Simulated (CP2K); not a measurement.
Consider 3-vinylpyridine at its PBE geometry (Å).

```xyz
15

C    -2.5351   -0.8393   -0.4549
C    -1.7729    0.2206   -0.1368
C    -0.3149    0.2529    0.0216
C     0.5261   -0.8646   -0.1252
C     1.8974   -0.7139    0.0541
C     2.4045    0.5514    0.3727
N     1.6316    1.6413    0.5175
C     0.3122    1.4736    0.3439
H    -3.6156   -0.7374   -0.5454
H    -2.1230   -1.8325   -0.6359
H    -2.2689    1.1819    0.0260
H     0.1116   -1.8413   -0.3753
H     2.5724   -1.5630   -0.0503
H     3.4769    0.6993    0.5199
H    -0.3023    2.3710    0.4681
```

Method: CP2K XAS_TDP, all-electron GAPW, PBEh(45%), aug-cc-pVDZ, TDA, GW2X-corrected core level, no relativity.

Q: Where do the C K-edge lines lie, and how strong are they?

Leading lines: C1 286.50 eV, C2 286.98 eV, C3 286.95 eV, C4 286.78 eV, C5 287.30 eV and C6 287.21 eV. The leading line of an atom is its first one with 35 % of the strongest within 2.5 eV of its lowest line over the strength cut. Core ionisation energies at this level: C4 292.56, C6 292.77, C3 292.15, C5 292.30, C1 292.09 and C2 292.43 eV.

The first six lines of each atom computed with a strength over 0.0015:

| atom | energy (eV) | states | strength, one atom | above the computed threshold |
| --- | --- | --- | --- | --- |
| C1 (bonded to C and 2 H) | 286.50 | 1 | 0.0463 |  |
|  | 290.12 | 1 | 0.0054 |  |
|  | 290.51 | 1 | 0.0164 |  |
|  | 291.16 | 1 | 0.0027 |  |
|  | 291.65 | 1 | 0.0053 |  |
|  | 291.72 | 1 | 0.0042 |  |
| C2 (bonded to 2 C and H) | 286.98 | 1 | 0.0431 |  |
|  | 290.47 | 1 | 0.0123 |  |
|  | 290.50 | 1 | 0.0132 |  |
|  | 292.12 | 2 | 0.0040 |  |
|  | 292.24 | 1 | 0.0018 |  |
|  | 293.04 | 1 | 0.0051 | yes |
| C3 (bonded to 3 C) | 286.95 | 1 | 0.0406 |  |
|  | 288.64 | 1 | 0.0017 |  |
|  | 290.26 | 1 | 0.0126 |  |
|  | 292.56 | 1 | 0.0019 | yes |
|  | 293.24 | 1 | 0.0082 | yes |
|  | 293.36 | 1 | 0.0018 | yes |
| C4 (bonded to 2 C and H) | 286.78 | 1 | 0.0511 |  |
|  | 290.55 | 1 | 0.0113 |  |
|  | 291.62 | 1 | 0.0029 |  |
|  | 292.22 | 2 | 0.0036 |  |
|  | 292.89 | 1 | 0.0028 | yes |
|  | 293.05 | 1 | 0.0062 | yes |
| C5 (bonded to 2 C and H) | 287.30 | 1 | 0.0494 |  |
|  | 290.22 | 1 | 0.0117 |  |
|  | 291.53 | 1 | 0.0048 |  |
|  | 291.98 | 2 | 0.0033 |  |
|  | 292.86 | 1 | 0.0026 | yes |
|  | 292.98 | 1 | 0.0039 | yes |
| C6 (bonded to C, N and H) | 287.21 | 1 | 0.0525 |  |
|  | 290.90 | 1 | 0.0108 |  |
|  | 291.85 | 1 | 0.0028 |  |
|  | 291.95 | 1 | 0.0053 |  |
|  | 292.46 | 1 | 0.0017 |  |
|  | 292.50 | 1 | 0.0020 |  |

Lines are vertical, at one geometry, with no vibrational structure. GW2X ionisation energies and lines can be off by 1 to 2 eV either way, and a good line position may hide errors that cancel. These values hold no scalar relativity, about 0.1 eV for C 1s. Rydberg lines, and the discretised continuum above threshold, depend on the basis and the box.

Run time: 82 s on 2 threads of Arm Neoverse V1, shared host (CP2K, core-level spectrum, PBEh(45%), all-electron, C7H7N, 15 atoms, basis aug-cc-pVDZ).

[Banner, clock and machine lines of the logs are left out without a mark of their own.]

[Logs are printed without paths, hosts, clocks, repeated set-up lines and the standing remarks that a program may print on its own settings, such as how far it seeks lower states.]

[Hosts, paths, dates, database ids (printed as entryN), source tags and the programs' standing remarks are cut or masked in the printed files.]
